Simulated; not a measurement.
# The 1T-SnS2 bilayer (AA) between two gates, part 2 of 3

Aim: charge, voltage and capacitance of the 1T-SnS2 bilayer (AA) in a field-effect set-up.

Plane-wave DFT, PBE-D3(BJ), built-in PAW.

So far. Step 2 (Relaxation): The lattice constant a goes from 3.700 to 3.667 Å.

## 3. Gated layer, added electrons 0, start network

The slab is cut off from its images along the normal. A charged sheet stands for each gate, the layer takes the opposite charge, and a barrier ahead of the sheet keeps electrons from leaking to it. The uncharged case sets the zero; a dense mesh is needed because few carriers fill a small part of the zone.

The cell differs from the one that the last finished run ended in (c 44.230 → 45.378 Å).

input.yaml reads:

```yaml
crystal:
  lattice:
    - [3.6672631248, 0.0, 0.0]
    - [-1.8336315624, 3.1759430284, 0.0]
    - [0.0, 0.0, 45.3779169991]
  atoms:
    - { symbol: S, position: [0.6666666667, 0.3333333333, 0.4032798597] }
    - { symbol: Sn, position: [0.0, 0.0, 0.4359494398] }
    - { symbol: S, position: [0.3333333333, 0.6666666667, 0.4685665736] }
    - { symbol: S, position: [0.6666666667, 0.3333333333, 0.5314334264] }
    - { symbol: Sn, position: [0.0, 0.0, 0.5640505602] }
    - { symbol: S, position: [0.3333333333, 0.6666666667, 0.5967201403] }
  periodic: [true, true, false]
  symmetry: { detect: true }
kpoints:
  mp_grid: { grid: [48, 48, 1] }
  band_path:
    path: [[0, 0, 0], [0.5, 0, 0], [0.33333333, 0.33333333, 0], [0, 0, 0]]
    npoints: 16
hamiltonian:
  xc: pbe
  dispersion: d3bj
scf:
  occupations: { method: fermi_dirac, width: 0.02585 }
  convergence: { dr2_threshold: 1.0e-10 }
output:
  forces: true
  eigenvalues: true
  dos: { projected: true, e_range: [-3, 3], de: 0.01 }
  write_potential: true
  write_density: true
  volumetric_format: npy
  elf: true
external_charges:
  - { charge: 0, barrier: 10, axis: 3, height: 30.578, sigma: 0.25 }
  - { charge: 0, barrier: 10, axis: 3, height: 14.8, sigma: 0.25 }
```

Command:

```console
dft run input.yaml --threads 4 --pin off --max-ram 16384MiB --backend cpu --events-out ev --progress --plain --runs-dir out
```

Numbers of over 12 decimals in the logs are rounded to 6 here.

What it wrote:

```text
[...]
Crystal: 6 atoms, lattice volume = 528.517 Å³
Basis set: ecut = 420 eV, 10279 PW (Γ), exchange–correlation on 50×50×640 points (8 copies of the dense FFT grid, shifted against one another)
Bands: 32, of which v1, the nominal top of the filled ones, is band 26 counted from 1 (25 counted from 0)
Symmetry: 12 space group operations
[...]
k-points: 217 of 2304
[...]
SCF iter   1: F=—  HF=-15660.552657 eV  |F-HF|=—  |Δ(HF+E_count)|=         —  Δρ=8.04e-4  dr2=1.61e-2  ethr=1.77e-3  ⟨swp⟩=19.5  Hψ=67228  notcnv=0
[...]
SCF iter  10: F=-15660.553332 eV  HF=-15660.553332 eV  |F-HF|=3.27e-11  |Δ(HF+E_count)|=   7.68e-9  Δρ=4.69e-8  dr2=1.35e-11  ethr=1.00e-12  ⟨swp⟩=24.1  Hψ=68672  notcnv=0
SCF 1 converged in 10 iterations: F = -15660.553332 eV  dr2 = 1.35e-11
[...]
NSCF: frozen V_eff on 49 k-points
[...]
SCF converged after 10 iterations
Free energy (F): -15660.553332 eV
[...]
Internal energy: -15660.553332 eV  (E = F + TS)
E sigma→0 (E₀):  -15660.553332 eV
Fermi energy:    -5.939753 eV
[...]
--- Forces (eV/Å), atoms and charges each counted from 1 ---
  atom   1  S      0.00000000     0.00000000     0.00241585
  atom   2  Sn     0.00000000     0.00000000     0.00071531
  atom   3  S     -0.00000000     0.00000000     0.00020978
  atom   4  S     -0.00000000     0.00000000    -0.00020978
  atom   5  Sn     0.00000000    -0.00000000    -0.00071531
  atom   6  S     -0.00000000     0.00000000    -0.00241585
  external charge   1     0.00000000     0.00000000     0.00442805
  external charge   2     0.00000000     0.00000000    -0.00442946
  max |Σ_I F_I| component, the external charges' with the atoms': 1.41e-6 eV/Å
--- Band table (eV; the first three rows and the last of 217) ---
  k-point 0: bands = [... 22 lower, -6.9068, -6.9068, -6.8315, -6.8315, -4.5293, -3.8801, -2.9344, -2.8985, ... 2 higher]
  k-point 1: bands = [... 22 lower, -6.9250, -6.8995, -6.8486, -6.8234, -4.4993, -3.8686, -2.9053, -2.8683, ... 2 higher]
  k-point 2: bands = [... 22 lower, -6.9724, -6.8984, -6.8820, -6.8034, -4.4156, -3.8376, -2.8219, -2.7823, ... 2 higher]
  k-point 216: bands = [... 22 lower, -7.7171, -7.7171, -7.1318, -7.1318, -4.3987, -3.8409, -0.9660, -0.9660, ... 2 higher]
```

Wall time 3.1 min (4 threads of Arm Neoverse V1, shared host); peak memory 3 GiB; 12 min of CPU time.

Numbers from this step:

| Item | Value |
| --- | --- |
| gap on the k-mesh | 1.517 eV |
| gap along the path | 1.517 eV |
| smallest direct gap along the path | 1.734 eV |
| gap, the smaller of path and mesh | 1.517 eV |
| potential beyond the upper barrier and gate, less the barrier, from the Fermi level | 5.940 eV |

Running mean over a fixed 2.7 Å (it still follows the layers) of the planar mean; beyond a gate it holds the 10 eV model barrier. The electron's electrostatic potential energy less the Fermi level by z:

| z (Å) | electron's electrostatic potential energy less the Fermi level (eV) |
| --- | --- |
| 4 | 15.9 |
| 6 | 15.9 |
| 8 | 15.9 |
| 10 | 15.9 |
| 12 | 15.9 |
| 14 | 13.9 |
| 16 | 6.41 |
| 18 | -1.10 |
| 20 | -4.26 |
| 22 | 0.172 |
| 24 | -1.79 |
| 26 | -4.17 |
| 28 | 1.40 |
| 30 | 8.76 |
| 32 | 15.7 |
| 34 | 15.9 |
| 36 | 15.9 |
| 38 | 15.9 |
| 40 | 15.9 |

The density of states has structure finer than the step of the table below, so its rows give means over 0.2 eV, whole bins alone (the curve runs from -3 to 2.73 eV). Peaks (eV: height): -2.64: 13.3, -1.56: 14.9, -1.20: 12.2, -1.09: 18.4, -0.85: 11.5, 1.56: 6.69, 2.22: 12.1.

Density of states against energy, zero at the Fermi level of the run, which the smearing sets inside the gap; means over each step:

| energy (eV) | density of states (states/eV a cell) |
| --- | --- |
| -2.8 | 3.92 |
| -2.6 | 4.73 |
| -2.4 | 2.74 |
| -2.2 | 2.89 |
| -2.0 | 3.96 |
| -1.8 | 3.86 |
| -1.6 | 8.67 |
| -1.4 | 4.35 |
| -1.2 | 11.5 |
| -1.0 | 9.75 |
| -0.8 | 4.42 |
| -0.6 | 0 |
| -0.4 | 0 |
| -0.2 | 0 |
| 0.0 | 0 |
| 0.2 | 0 |
| 0.4 | 0 |
| 0.6 | 0 |
| 0.8 | 0.617 |
| 1.0 | 1.53 |
| 1.2 | 1.76 |
| 1.4 | 2.25 |
| 1.6 | 3.78 |
| 1.8 | 3.05 |
| 2.0 | 4.37 |
| 2.2 | 2.63 |
| 2.4 | 0 |

Projected DOS per atom over height of the atomic layer and energy from the Fermi level. Layers: S Sn S S Sn S from below.

Values in states/eV, 22 rows by 6 columns, each cell a mean:
```
0.00 0.00 0.00 0.00 0.00 0.00
0.06 0.09 0.06 0.06 0.09 0.06
0.57 0.78 0.58 0.58 0.78 0.57
0.47 0.62 0.46 0.46 0.62 0.47
0.52 0.66 0.51 0.51 0.66 0.52
0.28 0.37 0.27 0.27 0.37 0.28
0.22 0.29 0.22 0.22 0.29 0.22
0.08 0.11 0.08 0.08 0.11 0.08
0.00 0.00 0.00 0.00 0.00 0.00
0.00 0.00 0.00 0.00 0.00 0.00
0.00 0.00 0.00 0.00 0.00 0.00
0.00 0.00 0.00 0.00 0.00 0.00
0.00 0.00 0.00 0.00 0.00 0.00
0.83 0.01 0.91 0.91 0.01 0.83
2.43 0.07 2.61 2.61 0.07 2.43
1.68 0.11 1.86 1.86 0.11 1.68
2.10 0.18 1.59 1.59 0.18 2.10
1.06 0.15 0.80 0.80 0.15 1.06
0.82 0.16 0.71 0.71 0.16 0.82
0.56 0.21 0.54 0.54 0.21 0.56
0.97 0.39 0.84 0.84 0.39 0.97
0.82 0.45 0.82 0.82 0.45 0.82
```
Columns: height of the atomic layer (Å) from 18.3 to 27.1 (not evenly spaced); rows upwards: energy from the Fermi level (eV) from -2.98 to 2.72.

Electronic bands along the path, in eV, zero at the Fermi level of the run, which the smearing sets inside the gap:

| point | band 23 | band 24 | band 25 | band 26 | band 27 | band 28 | band 29 | band 30 |
| --- | --- | --- | --- | --- | --- | --- | --- | --- |
| Γ | -0.97 | -0.97 | -0.89 | -0.89 | 1.41 | 2.06 | 3.01 | 3.04 |
| halfway | -1.68 | -1.00 | -0.99 | -0.83 | 1.60 | 1.93 | 4.04 | 4.29 |
| M | -1.49 | -1.29 | -1.20 | -1.00 | 0.74 | 0.89 | 3.87 | 3.99 |
| halfway | -1.74 | -1.58 | -1.32 | -1.09 | 1.45 | 1.58 | 4.75 | 4.97 |
| K | -1.78 | -1.78 | -1.19 | -1.19 | 1.54 | 2.10 | 4.97 | 4.97 |
| halfway | -1.75 | -1.60 | -1.25 | -0.83 | 2.04 | 2.05 | 4.70 | 4.83 |
| Γ | -0.97 | -0.97 | -0.89 | -0.89 | 1.41 | 2.06 | 3.01 | 3.04 |

ELF in the ca plane at fractional y = 0.000, with atoms of Sn within 0.2 Å of it. It is the smooth field of the valence electrons, not physical close to the nuclei.

Ten even steps from '0' (0.00) to '9' (0.76), each cell a mean:
```
00000000000000000000222000322000000023200032
00000000000000000012333222333210001233322233
00000000000000001356664333466641014666433346
00000000000000014689985323689862027998632368
00000000000000125899986313699983038998621369
00000000000000025799986323689972038998632368
00000000000000012578875323578751025787532357
00000000000000000134443333344320002444333334
00000000000000000001233101332100000123310133
00000000000000000000132000221000000013200022
```
Columns run along c (16.0 Å, from fractional 0.24 to 0.60 of the cell), rows up along a (3.7 Å). Atoms in or near the plane, at fractional coordinates: Sn at (0.44, 0.00), Sn at (0.56, 0.00).

Electrostatic potential energy in the ca plane at fractional y = 0.000, with atoms of Sn within 0.2 Å of it. With pseudopotentials it is smooth inside the atoms' cores, unlike the true potential.

Ten even steps from '0' (-23 eV) to '9' (10 eV), each cell a mean:
```
99999999998777666666520797025666666652089702
99999999998777666666540020045666666654002014
99999999998777666666553212355666666655311235
99999999998777666665555444555566666555544555
99999999998777766655455555554566665545555555
99999999998777666665455555554566666545555555
99999999998777666665554333455566666555433345
99999999998777666666542000245666666654200024
99999999998777666666530473035666666653047303
99999999998777666666521998025666666652199802
```
Columns run along c (16.0 Å, from fractional 0.24 to 0.60 of the cell; values clipped at the 3rd and 97th percentile), rows up along a (3.7 Å). Atoms in or near the plane, at fractional coordinates: Sn at (0.44, 0.00), Sn at (0.56, 0.00).

Valence density in the ca plane at fractional y = 0.000, with atoms of Sn within 0.2 Å of it. It is the smooth field of the valence electrons, not physical close to the nuclei.

Ten steps, logarithmic in the rise over the least value, from '0' (0 e/Å³) to '9' (14 e/Å³), each cell a mean:
```
00000000000000000000125898521000000012589852
00000000000000000000123565321000000112356532
00000000000000000011122332221100001112233222
00000000000000000012222111222210001222211122
00000000000000000012222111222211011222211122
00000000000000000012222111222210001222211122
00000000000000000011222222222110001122222222
00000000000000000001123444221100000112344422
00000000000000000000124787421000000012478742
00000000000000000000125998521000000012599852
```
Columns run along c (16.0 Å, from fractional 0.24 to 0.60 of the cell), rows up along a (3.7 Å). Atoms in or near the plane, at fractional coordinates: Sn at (0.44, 0.00), Sn at (0.56, 0.00).

The gap, the smaller of path and mesh, is 1.517 eV.

## 4. Gated layer, added electrons 1×10¹³ per cm², start atoms

input.yaml, the sections that differ from step 3:

```yaml
total_charge: -0.011648
kpoints:
  mp_grid: { grid: [48, 48, 1] }
output:
  forces: true
  eigenvalues: true
  write_potential: true
  write_density: true
  volumetric_format: npy
external_charges:
  - { charge: 0, barrier: 10, axis: 3, height: 30.578, sigma: 0.25 }
  - { charge: 0.005824, axis: 3, height: 32.078, sigma: 0.5 }
  - { charge: 0, barrier: 10, axis: 3, height: 14.8, sigma: 0.25 }
  - { charge: 0.005824, axis: 3, height: 13.3, sigma: 0.5 }
# crystal, hamiltonian, scf: as in step 3
```

What it wrote:

```text
[...]
Crystal: 6 atoms, lattice volume = 528.517 Å³
Basis set: ecut = 420 eV, 10279 PW (Γ), exchange–correlation on 50×50×640 points (8 copies of the dense FFT grid, shifted against one another)
Bands: 33, of which v1, the nominal top of the filled ones, is band 26 counted from 1 (25 counted from 0)
Symmetry: 12 space group operations
[...]
k-points: 217 of 2304
[...]
SCF iter   1: F=—  HF=-15661.619170 eV  |F-HF|=—  |Δ(HF+E_count)|=         —  Δρ=2.14e-2  dr2=3.52e0  ethr=3.10e-3  ⟨swp⟩=18.8  Hψ=67217  notcnv=0
[...]
SCF iter  11: F=-15660.612365 eV  HF=-15660.612365 eV  |F-HF|=1.06e-10  |Δ(HF+E_count)|=   2.55e-9  Δρ=1.13e-7  dr2=9.27e-11  ethr=1.00e-12  ⟨swp⟩=26.4  Hψ=76838  notcnv=0
SCF 1 converged in 11 iterations: F = -15660.612365 eV  dr2 = 9.27e-11
[...]
SCF converged after 11 iterations
Free energy (F): -15660.612365 eV
[...]
Internal energy: -15660.611607 eV  (E = F + TS)
E sigma→0 (E₀):  -15660.611986 eV
Entropy (-TS):   -0.000758 eV (-0.126 meV/atom)
Fermi energy:    -4.842926 eV
[...]
--- Forces (eV/Å), atoms and charges each counted from 1 ---
  atom   1  S      0.00000000     0.00000000    -0.01226661
  atom   2  Sn     0.00000000     0.00000000     0.01736310
  atom   3  S      0.00000000     0.00000000    -0.00241796
  atom   4  S      0.00000000     0.00000000     0.00241796
  atom   5  Sn    -0.00000000    -0.00000000    -0.01736310
  atom   6  S      0.00000000     0.00000000     0.01226661
  external charge   1     0.00000000     0.00000000     0.00468399
  external charge   2     0.00000000     0.00000000    -0.00026337
  external charge   3     0.00000000     0.00000000    -0.00468547
  external charge   4     0.00000000     0.00000000     0.00026337
  max |Σ_I F_I| component, the external charges' with the atoms': 1.48e-6 eV/Å
--- Band table (eV; the first three rows and the last of 217) ---
  k-point 0: bands = [... 22 lower, -6.5410, -6.5410, -6.4643, -6.4643, -4.1675, -3.5166, -2.5668, -2.5319, ... 3 higher]
  k-point 1: bands = [... 22 lower, -6.5591, -6.5337, -6.4814, -6.4562, -4.1373, -3.5050, -2.5378, -2.5017, ... 3 higher]
  k-point 2: bands = [... 22 lower, -6.6063, -6.5316, -6.5161, -6.4362, -4.0534, -3.4738, -2.4544, -2.4157, ... 3 higher]
  k-point 216: bands = [... 22 lower, -7.3540, -7.3540, -6.7684, -6.7684, -4.0335, -3.4764, -0.6041, -0.6041, ... 3 higher]
```

It took 3.1 min on 4 threads; peak memory 3 GiB.

Numbers from this step:

| Item | Value |
| --- | --- |
| energy at zero smearing | -15660.6120 eV |
| potential beyond the upper barrier and gate, less the barrier, from the Fermi level | 4.843 eV |

Against the uncharged case this takes +1.10 V.

## 5. Gated layer, added electrons 3×10¹³ per cm², start atoms

Edit input.yaml of step 4 so:

```diff
@@ -14,3 +14,3 @@
   symmetry: { detect: true }
-total_charge: -0.011648
+total_charge: -0.034942
 kpoints:
@@ -31,4 +31,4 @@
   - { charge: 0, barrier: 10, axis: 3, height: 30.578, sigma: 0.25 }
-  - { charge: 0.005824, axis: 3, height: 32.078, sigma: 0.5 }
+  - { charge: 0.017471, axis: 3, height: 32.078, sigma: 0.5 }
   - { charge: 0, barrier: 10, axis: 3, height: 14.8, sigma: 0.25 }
-  - { charge: 0.005824, axis: 3, height: 13.3, sigma: 0.5 }
+  - { charge: 0.017471, axis: 3, height: 13.3, sigma: 0.5 }
```

What it wrote:

```text
[...]
Crystal: 6 atoms, lattice volume = 528.517 Å³
Basis set: ecut = 420 eV, 10279 PW (Γ), exchange–correlation on 50×50×640 points (8 copies of the dense FFT grid, shifted against one another)
Bands: 33, of which v1, the nominal top of the filled ones, is band 26 counted from 1 (25 counted from 0)
Symmetry: 12 space group operations
[...]
k-points: 217 of 2304
[...]
--- Band table (eV; the first three rows and the last of 217) ---
  k-point 0: bands = [... 22 lower, -5.8116, -5.8116, -5.7320, -5.7320, -3.4466, -2.7923, -1.8341, -1.8012, ... 3 higher]
  k-point 1: bands = [... 22 lower, -5.8295, -5.8042, -5.7493, -5.7240, -3.4162, -2.7805, -1.8050, -1.7710, ... 3 higher]
  k-point 2: bands = [... 22 lower, -5.8763, -5.8002, -5.7864, -5.7041, -3.3317, -2.7489, -1.7219, -1.6849, ... 3 higher]
  k-point 216: bands = [... 22 lower, -6.6302, -6.6302, -6.0437, -6.0437, -3.3057, -2.7501, 0.1170, 0.1170, ... 3 higher]
[key lines of the parts left out:]
SCF converged after 12 iterations
Free energy (F): -15660.717284 eV
Fermi energy:    -4.068463 eV
```

Wall time 3.2 min (4 threads); peak memory 3 GiB.

Against the uncharged case this takes +1.87 V.

## 6. Gated layer, added electrons 6×10¹³ per cm², start atoms

Edit input.yaml of step 5 so:

```diff
@@ -14,3 +14,3 @@
   symmetry: { detect: true }
-total_charge: -0.034942
+total_charge: -0.069882
 kpoints:
@@ -31,4 +31,4 @@
   - { charge: 0, barrier: 10, axis: 3, height: 30.578, sigma: 0.25 }
-  - { charge: 0.017471, axis: 3, height: 32.078, sigma: 0.5 }
+  - { charge: 0.034941, axis: 3, height: 32.078, sigma: 0.5 }
   - { charge: 0, barrier: 10, axis: 3, height: 14.8, sigma: 0.25 }
-  - { charge: 0.017471, axis: 3, height: 13.3, sigma: 0.5 }
+  - { charge: 0.034941, axis: 3, height: 13.3, sigma: 0.5 }
```

What it wrote:

```text
[...]
Crystal: 6 atoms, lattice volume = 528.517 Å³
Basis set: ecut = 420 eV, 10279 PW (Γ), exchange–correlation on 50×50×640 points (8 copies of the dense FFT grid, shifted against one another)
Bands: 33, of which v1, the nominal top of the filled ones, is band 26 counted from 1 (25 counted from 0)
Symmetry: 12 space group operations
[...]
k-points: 217 of 2304
[...]
--- Band table (eV; the first three rows and the last of 217) ---
  k-point 0: bands = [... 22 lower, -4.7232, -4.7232, -4.6393, -4.6393, -2.3724, -1.7131, -0.7410, -0.7114, ... 3 higher]
  k-point 1: bands = [... 22 lower, -4.7407, -4.7156, -4.6568, -4.6314, -2.3418, -1.7011, -0.7121, -0.6811, ... 3 higher]
  k-point 2: bands = [... 22 lower, -4.7870, -4.7088, -4.6975, -4.6117, -2.2563, -1.6687, -0.6292, -0.5949, ... 3 higher]
  k-point 216: bands = [... 22 lower, -5.5507, -5.5507, -4.9626, -4.9626, -2.2204, -1.6670, 1.1915, 1.1915, ... 3 higher]
[key lines of the parts left out:]
SCF converged after 12 iterations
Free energy (F): -15660.843591 eV
Fermi energy:    -2.934870 eV
```

Wall time 3.2 min (4 threads); peak memory 3 GiB; 13 min of CPU time.

Against the uncharged case this takes +3.00 V.

## 7. Gated layer, added electrons 10×10¹³ per cm², start atoms

Edit input.yaml of step 6 so:

```diff
@@ -14,3 +14,3 @@
   symmetry: { detect: true }
-total_charge: -0.069882
+total_charge: -0.11647
 kpoints:
@@ -31,4 +31,4 @@
   - { charge: 0, barrier: 10, axis: 3, height: 30.578, sigma: 0.25 }
-  - { charge: 0.034941, axis: 3, height: 32.078, sigma: 0.5 }
+  - { charge: 0.058235, axis: 3, height: 32.078, sigma: 0.5 }
   - { charge: 0, barrier: 10, axis: 3, height: 14.8, sigma: 0.25 }
-  - { charge: 0.034941, axis: 3, height: 13.3, sigma: 0.5 }
+  - { charge: 0.058235, axis: 3, height: 13.3, sigma: 0.5 }
```

What it wrote:

```text
[...]
Crystal: 6 atoms, lattice volume = 528.517 Å³
Basis set: ecut = 420 eV, 10279 PW (Γ), exchange–correlation on 50×50×640 points (8 copies of the dense FFT grid, shifted against one another)
Bands: 33, of which v1, the nominal top of the filled ones, is band 26 counted from 1 (25 counted from 0)
Symmetry: 12 space group operations
[...]
k-points: 217 of 2304
[...]
--- Band table (eV; the first three rows and the last of 217) ---
  k-point 0: bands = [... 22 lower, -3.2832, -3.2832, -3.1939, -3.1939, -0.9549, -0.2889, 0.7040, 0.7293, ... 3 higher]
  k-point 1: bands = [... 22 lower, -3.3004, -3.2756, -3.2119, -3.1862, -0.9238, -0.2765, 0.7327, 0.7596, ... 3 higher]
  k-point 2: bands = [... 22 lower, -3.3460, -3.2655, -3.2574, -3.1669, -0.8371, -0.2430, 0.8152, 0.8460, ... 3 higher]
  k-point 216: bands = [... 22 lower, -4.1241, -4.1241, -3.5331, -3.5331, -0.7862, -0.2358, 2.6097, 2.6097, ... 3 higher]
[key lines of the parts left out:]
SCF converged after 12 iterations
Free energy (F): -15660.955092 eV
Fermi energy:    -1.448384 eV
```

The job ended after 3.1 min (4 threads; peak memory 3 GiB).

Against the uncharged case this takes +4.49 V.

## 8. Gated layer, added electrons -1×10¹³ per cm², start atoms

Edit input.yaml of step 7 so:

```diff
@@ -14,3 +14,3 @@
   symmetry: { detect: true }
-total_charge: -0.11647
+total_charge: 0.011648
 kpoints:
@@ -31,4 +31,4 @@
   - { charge: 0, barrier: 10, axis: 3, height: 30.578, sigma: 0.25 }
-  - { charge: 0.058235, axis: 3, height: 32.078, sigma: 0.5 }
+  - { charge: -0.005824, axis: 3, height: 32.078, sigma: 0.5 }
   - { charge: 0, barrier: 10, axis: 3, height: 14.8, sigma: 0.25 }
-  - { charge: 0.058235, axis: 3, height: 13.3, sigma: 0.5 }
+  - { charge: -0.005824, axis: 3, height: 13.3, sigma: 0.5 }
```

What it wrote:

```text
[...]
Crystal: 6 atoms, lattice volume = 528.517 Å³
Basis set: ecut = 420 eV, 10279 PW (Γ), exchange–correlation on 50×50×640 points (8 copies of the dense FFT grid, shifted against one another)
Bands: 32, of which v1, the nominal top of the filled ones, is band 26 counted from 1 (25 counted from 0)
Symmetry: 12 space group operations
[...]
k-points: 217 of 2304
[...]
--- Band table (eV; the first three rows and the last of 217) ---
  k-point 0: bands = [... 22 lower, -7.2753, -7.2753, -7.2015, -7.2015, -4.8934, -4.2461, -3.3036, -3.2666, ... 2 higher]
  k-point 1: bands = [... 22 lower, -7.2936, -7.2681, -7.2185, -7.1934, -4.8635, -4.2347, -3.2745, -3.2364, ... 2 higher]
  k-point 2: bands = [... 22 lower, -7.3412, -7.2679, -7.2507, -7.1733, -4.7802, -4.2039, -3.1910, -3.1505, ... 2 higher]
  k-point 216: bands = [... 22 lower, -8.0832, -8.0832, -7.4983, -7.4983, -4.7658, -4.2073, -1.3299, -1.3299, ... 2 higher]
[key lines of the parts left out:]
SCF converged after 12 iterations
Free energy (F): -15660.474013 eV
Fermi energy:    -7.033249 eV
```

It took 3 min on 4 threads; peak memory 3 GiB.

Against the uncharged case this takes -1.09 V.

[end of part 2 of 3]

[Logs are printed without paths, hosts, clocks, repeated set-up lines and the standing remarks that a program may print on its own settings, such as how far it seeks lower states.]

[Hosts, paths, dates, database ids (printed as entryN), source tags and the programs' standing remarks are cut or masked in the printed files.]

[Maps of the electrostatic potential energy from the program leave out the sawtooth potential of an applied field or a dipole correction, so their vacuum need not be flat; planar profiles and work functions include it.]
